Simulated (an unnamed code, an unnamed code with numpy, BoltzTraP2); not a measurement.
**LiTlCl2 (invented, CuAu-ordered zincblende type): polar coupling, polarons and model mobilities**

Wanted: Fröhlich constants, polaron energies and a first estimate of mobilities in LiTlCl2 (invented, CuAu-ordered zincblende type). The cell was relaxed beforehand at this level; its volume lies 10.0 % under that of the starting entry.

Method: DFT PBEsol, scalar-relativistic, plane waves, PAW, in the unnamed code.

Report form: the programs' logs are mostly left out.

## (1) The starting structure

The structure is tetragonal, space group P-4m2 (No. 115). Conventional cell: a = 4.147 Å, b = 4.147 Å, c = 6.795 Å, α = 90.00°, β = 90.00°, γ = 90.00°. Nearest to Li lie 4 Cl at 2.41 Å. Nearest to Tl lie 4 Cl at 3.01 Å. Nearest to Cl lie 2 Li at 2.41 Å and 2 Tl at 3.01 Å. Farther neighbours and most contacts between anions are not listed.

## (2) Tight relaxation

The runs that follow take small differences, which need a base closer to rest than an ordinary relaxation gives.

input.yaml reads:

```yaml
crystal:
  lattice:
    - [4.1472811224, 0.0, 0.0]
    - [0.0, 4.1472811224, 0.0]
    - [0.0, 0.0, 6.7949241266]
  atoms:
    - { symbol: Li, position: [0.0, 0.0, 0.0] }
    - { symbol: Tl, position: [0.5, 0.5, 0.5] }
    - { symbol: Cl, position: [0.0, 0.5, 0.1795371458] }
    - { symbol: Cl, position: [0.5, 0.0, 0.8204628542] }
kpoints:
  mp_grid: { grid: [6, 6, 4] }
hamiltonian:
  xc: pbesol
scf:
  occupations: { method: fixed }
output:
  forces: true
  stress: true
  eigenvalues: true
  write_density: true
  write_potential: true
  elf: true
  volumetric_format: npy
relax:
  adjacent_minimum: "off"
  f_tol: 0.001
  max_steps: 60
  cell: { stress_tol: 0.01 }
```

Started as:

```
dft run input.yaml --threads 2 --pin off --max-ram 5120MiB --backend cpu --events-out ev --progress --plain --runs-dir out
```

Run time: 6.8 s. Hardware: 2 threads of Intel Xeon 6975P-C (Granite Rapids), shared host; peak memory 0.43 GiB.

Little changed from the start: no atom moved by 0.005 Å and no cell edge by 0.1 %.

Numbers from this step:

```yaml
free_energy: -13625.4001 eV
pressure: 7.10e-4 GPa
energy_per_atom: -3406.3500 eV
volume_per_atom: 29.24 Å³
vbm_k: -0.5, -0.5, -0.5
cbm_k: 0, -0.5, -0.5
gap_on_the_ground_state_mesh: 2.878 eV
direct_gap_on_the_ground_state_mesh: 3.051 eV
```

## (3) Effective masses

The curvature is taken from levels at small steps around each extremum, in 13 directions and at two step lengths.

input.yaml reads:

```yaml
crystal:
  lattice:
    - [4.1474957729, 0.0, 0.0]
    - [0.0, 4.1474957729, 0.0]
    - [0.0, 0.0, 6.798903344]
  atoms:
    - { symbol: Li, position: [0.0, 0.0, 0.0] }
    - { symbol: Tl, position: [0.5, 0.5, 0.5] }
    - { symbol: Cl, position: [0.0, 0.5, 0.1797636241] }
    - { symbol: Cl, position: [0.5, 0.0, 0.8202363759] }
kpoints:
  mp_grid: { grid: [6, 6, 4] }
hamiltonian:
  xc: pbesol
scf:
  occupations: { method: gaussian, width: 0.01 }
  n_extra_bands: 10
output:
  eigenvalues: true
  eigenstates:
    kpoints:
      - [0.0, -0.5, -0.5]
      - [0.005280756, -0.5, -0.5]
      - [0.0, -0.494719244, -0.5]
      - [0.0, -0.5, -0.491343367]
      - [0.003734058, -0.496265942, -0.5]
      - [0.003734058, -0.503734058, -0.5]
      - [0.003734058, -0.5, -0.493878836]
      - [0.003734058, -0.5, -0.506121164]
      [... 204 more points cut here ...]
checkpoint:
  read: start.run
  write: ck
  compress: false
  write_wavefunctions: false
  write_every: 100000
```

The job ended after 10 s (2 threads; peak memory 0.57 GiB; 20 s of CPU time).

This step gave:

```yaml
free_energy: -13625.4002 eV
gap: 2.878 eV
least_direct_gap_at_the_extrema: 3.051 eV
```

Principal masses from central differences at 0.008 and 0.03 1/Å; none where several bands meet, where no mass tensor could be fitted or where the gap at the point is too small for a parabola. Band extrema:

```csv
band,point,k1,k2,k3,valleys in the zone,degeneracy,E - E_VBM (eV),direct gap there (eV),m1 (m_e),m2 (m_e),m3 (m_e),DOS mass of one valley (m_e),conductivity mass (m_e),non-parabolicity (1/eV)
conduction,R,0,-0.5,-0.5,2,1,2.878,3.836,0.486,1.33,3.25,1.28,0.962,-
conduction,Z,0,0,-0.5,1,1,3.63,3.806,0.405,0.458,0.458,0.44,0.439,-
valence,A,-0.5,-0.5,-0.5,1,1,0,3.664,0.594,1.46,1.46,1.08,0.983,-
valence,X,0,-0.5,0,2,1,-0.0758,3.051,0.518,1.98,2.91,1.44,1.08,-
```

The refined gap is 2.878 eV, within a few meV of the value on the ground-state mesh. Spin–orbit coupling is left out, and with these heavy atoms it can move the edges and change the masses.

## (4) Deformation potentials

Levels of different cells share no zero. Differences between bands need none; single edges are taken against the potential at the nuclei and a deep semicore band.

This step: DFT PBEsol, scalar-relativistic, plane waves, PAW (unnamed code with numpy post-processing).

This step gave:

- modulus for uniform scaling (Voigt): 19.1 GPa
- conduction volume potential: 3.051 eV, from the deepest semicore band
- valence volume potential: 0.614 eV, from the deepest semicore band
- longitudinal constants: 21.5, 21.5, 32.1 GPa, along x, y and z of the run's Cartesian frame, ions relaxed
- effective acoustic potentials: 4.12, 2.12 eV, electrons and holes, as the scattering model takes them: the volume part, with a shear part where a uniaxial potential or b and d were obtained; below cubic symmetry the r.m.s. over the strain directions that were run, each counted once
- bulk modulus: 15.3 GPa
- volume deformation potential of the gap: 2.438 eV, dE_gap/dlnV
- pressure coefficient of the gap: -276.7 meV/GPa

Central differences at +-0.005; hydro per unit volume strain; mean over a degenerate set; potential at the nuclei: smooth potential under a Gaussian of 0.2 Å, mean over atoms; neither reference gives absolute potentials. Deformation, by row:

```csv
strain,band,point,kx (Å⁻¹),ky (Å⁻¹),kz (Å⁻¹),"dE/d(strain), from the electrostatic potential at the nuclei (eV)",the same from the deepest semicore band (eV),lowest branch less the mean (eV),highest branch less the mean (eV)
hydro,conduction,R,0,-0.757,-0.462,0.782,3.051,-,-
hydro,valence,A,-0.757,-0.757,-0.462,-1.656,0.614,-,-
xx,conduction,R,0,-0.757,-0.462,1.72,4.307,-,-
xx,conduction,R,-0.757,0,-0.462,4.011,6.598,-,-
xx,valence,A,-0.757,-0.757,-0.462,-0.554,2.033,-,-
zz,conduction,R,0,-0.757,-0.462,-3.365,-1.729,-,-
zz,valence,A,-0.757,-0.757,-0.462,-3.845,-2.209,-,-
```

One per cent more volume, by uniform scaling, moves the gap of 2.88 eV by +24 meV.

## (5) Linear response at Γ

Polar scattering is set by the two dielectric constants and the longitudinal optical modes, which linear response at the zone centre gives.

This step: DFT PBEsol, scalar-relativistic, plane waves, PAW (unnamed code).

input.yaml, the sections that differ from step 3:

```yaml
scf:
  occupations: { method: fixed }
output:
  eigenvalues: true
phonons:
  method: dfpt
  dielectric: true
  rigid_motions: translations
# crystal, kpoints, hamiltonian: as in step 3
# checkpoint: removed
```

Elapsed: 52 s, on 2 threads; peak memory 1.1 GiB; 99 s of CPU time.

This step gave:

- free energy: -13625.4001 eV
- CBM k: -0.5, 0, -0.5
- point group: -42m

ε∞:

```
3.07 0.00 0.00
0.00 3.07 0.00
0.00 0.00 3.40
```

ε₀ (ions relaxed, fixed cell):

```
5.69 0.00 0.00
0.00 5.69 0.00
0.00 0.00 8.68
```

Born charge (rows field, columns displacement) (e), principal values of the symmetric part by kind of site:

```csv
atom,atoms with these values,low,middle,high,mean
Li1,1,1.04,1.04,1.16,1.08
Tl2,1,1.20,1.20,2.06,1.48
Cl3,2,-1.61,-1.33,-0.91,-1.28
```

In full for Li1:

```
1.04 0.00 0.00
0.00 1.04 0.00
0.00 0.00 1.16
```

Transverse modes. Lines of the infrared spectrum (strongest = 100):

```csv
position (cm⁻¹),label,"IR intensity ((D/A)^2/amu), degenerate modes summed, relative"
50,E,0.3
112,B2,34
115,E,26
177,A1,0.0
284,E,100
314,B2,63
```

No LO-TO term; unit eigenvectors of the mass-weighted matrix. Modes at Γ, with each element's share of the kinetic energy:

```csv
mode,frequency (cm⁻¹),symmetry,Li %,Tl %,Cl %
1,0.0,-,2,72,25
2,0.0,-,2,72,25
3,0.0,-,2,72,25
4,50.0,E,12,17,71
5,50.0,E,12,17,71
6,111.8,B2,1,27,72
7,115.3,E,0,11,89
8,115.3,E,0,11,89
9,177.3,A1,0,0,100
10,284.0,E,86,0,14
11,284.0,E,86,0,14
12,313.7,B2,97,1,3
```

Displacements in mode 4 (50.0 cm⁻¹), the largest set to 1:
```
Li1 -0.03  0.92  0.00
Tl2  0.01 -0.20  0.00
Cl3  0.00  1.00  0.00
Cl4 -0.03 -0.01  0.00
```

Displacements in mode 9 (177.3 cm⁻¹), the largest set to 1:
```
Li1  0.00  0.00  0.00
Tl2  0.00  0.00  0.00
Cl3  0.00  0.00  1.00
Cl4  0.00  0.00 -1.00
```

The ions raise the dielectric constant from 3.18 to 6.68, as means over the axes. At Γ itself the modes leave out the LO-TO term; with it the longitudinal polar modes lie above their transverse partners.

## (6) Polaron and mobility models

The masses and dielectric data now enter closed formulas: Feynman's polaron for polar coupling.

This step: DFT PBEsol, scalar-relativistic, plane waves, PAW (unnamed code with numpy post-processing).

Isotropic Froehlich model, one effective LO mode; binding, v, w, mass and radius near 0 K, while the mobility takes v and w at 300 K. Polarons, by row:

```csv
carrier,Froehlich alpha,alpha hw (meV),Feynman binding energy (meV),v,w,model mass v²/w² (band masses),radius (Å),Hellwarth mobility at 300 K (cm²/Vs)
electron,3.79,125,133,3.57,2.35,2.31,11.5,4.41
hole,3.48,115,122,3.49,2.41,2.09,13.2,5.1
```

Polar modes alone. The electron mobility, Hellwarth polaron by temperature:

```csv
temperature (K),"electron mobility, Hellwarth polaron (cm²/Vs)"
100,28.6
150,10.5
200,6.64
300,4.41
400,3.67
500,3.3
700,2.9
```

Polar modes alone. Hole mobility, Hellwarth polaron against temperature:

```csv
temperature (K),"hole mobility, Hellwarth polaron (cm²/Vs)"
100,33.3
150,12.3
200,7.73
300,5.1
400,4.21
500,3.75
700,3.26
```

Formulas: α = (e²/4πε₀ħ)(1/ε∞ − 1/ε₀)√(m/2ħω) with the density-of-states mass of one valley; Feynman's variational v and w at temperature (Ōsaka), with Hellwarth's mobility on the conductivity mass; acoustic rate ∝ D² kT g(E)/C; Brooks–Herring impurities; elastic rates added at each energy, and the polar term solved with its in-scattering on Rode's ladder of energies E ± ħω; hydrogenic level 13.6 eV · m/ε₀² on the conductivity mass.

The models took:

| Quantity | Value |
| --- | --- |
| masses from | DFT PBEsol, scalar-relativistic, plane waves, PAW  |
| coupling from | DFT PBEsol, scalar-relativistic, plane waves, PAW  |
| ε∞ | 3.179  |
| ε static | 6.685  |
| LO energy | 33.08 meV, effective (Hellwarth-Biaggio B) |
| longitudinal modulus | 25 GPa |
| potential reference | deepest semicore band  |
| electron DOS mass | 1.28 m_e, one valley and band |
| electron conductivity mass | 0.962 m_e |
| electron valleys or bands | 2  |
| hole DOS mass | 1.08 m_e, one valley and band |
| hole conductivity mass | 0.983 m_e |
| hole valleys or bands | 1  |

## (7) Outcome

```json
{"electron polaron": "α = 3.79, binding 133 meV, Hellwarth mobility (polar modes) 4.41 cm²/Vs at 300 K", "hole polaron": "α = 3.48, binding 122 meV, Hellwarth mobility (polar modes) 5.1 cm²/Vs at 300 K"}
```

In words: Both carriers couple with intermediate strength, and form large polarons of raised mass. No relaxation-time mobility is given for the electron: its polar coupling is too strong for a scattering picture. No relaxation-time mobility is given for the hole: its polar coupling is too strong for a scattering picture. The continuum model cannot tell whether a carrier traps itself on a few atoms, as holes do in many halides and oxides. The pressure coefficient in the table follows from the strain along each axis, since pressure strains this cell unevenly. The masses differ strongly by direction, which one averaged mobility hides. These are closed-form models on parabolic, isotropic bands, good for trends. They leave out intervalley, optical deformation and piezoelectric scattering, so where polar coupling is weak the mobilities can be several times too high, for holes up to ten times. Semilocal functionals usually give gaps that are too small, and light masses that are too light along with them. Spin–orbit coupling is left out, which can shift and split bands of the heavier elements. The structure was built on a prototype and is not known to exist; its stability against other structures was not tested. Below cubic symmetry pressure strains the axes unequally, so the pressure coefficient is built from the potentials along the axes and differs from −a/B.

[Launcher and loader lines and one remark on files are left out of these logs.]

[Logs are printed without paths, hosts, clocks, repeated set-up lines and the standing remarks that a program may print on its own settings, such as how far it seeks lower states.]

[Hosts, paths, dates, database ids (printed as entryN), source tags and the programs' standing remarks are cut or masked in the printed files.]
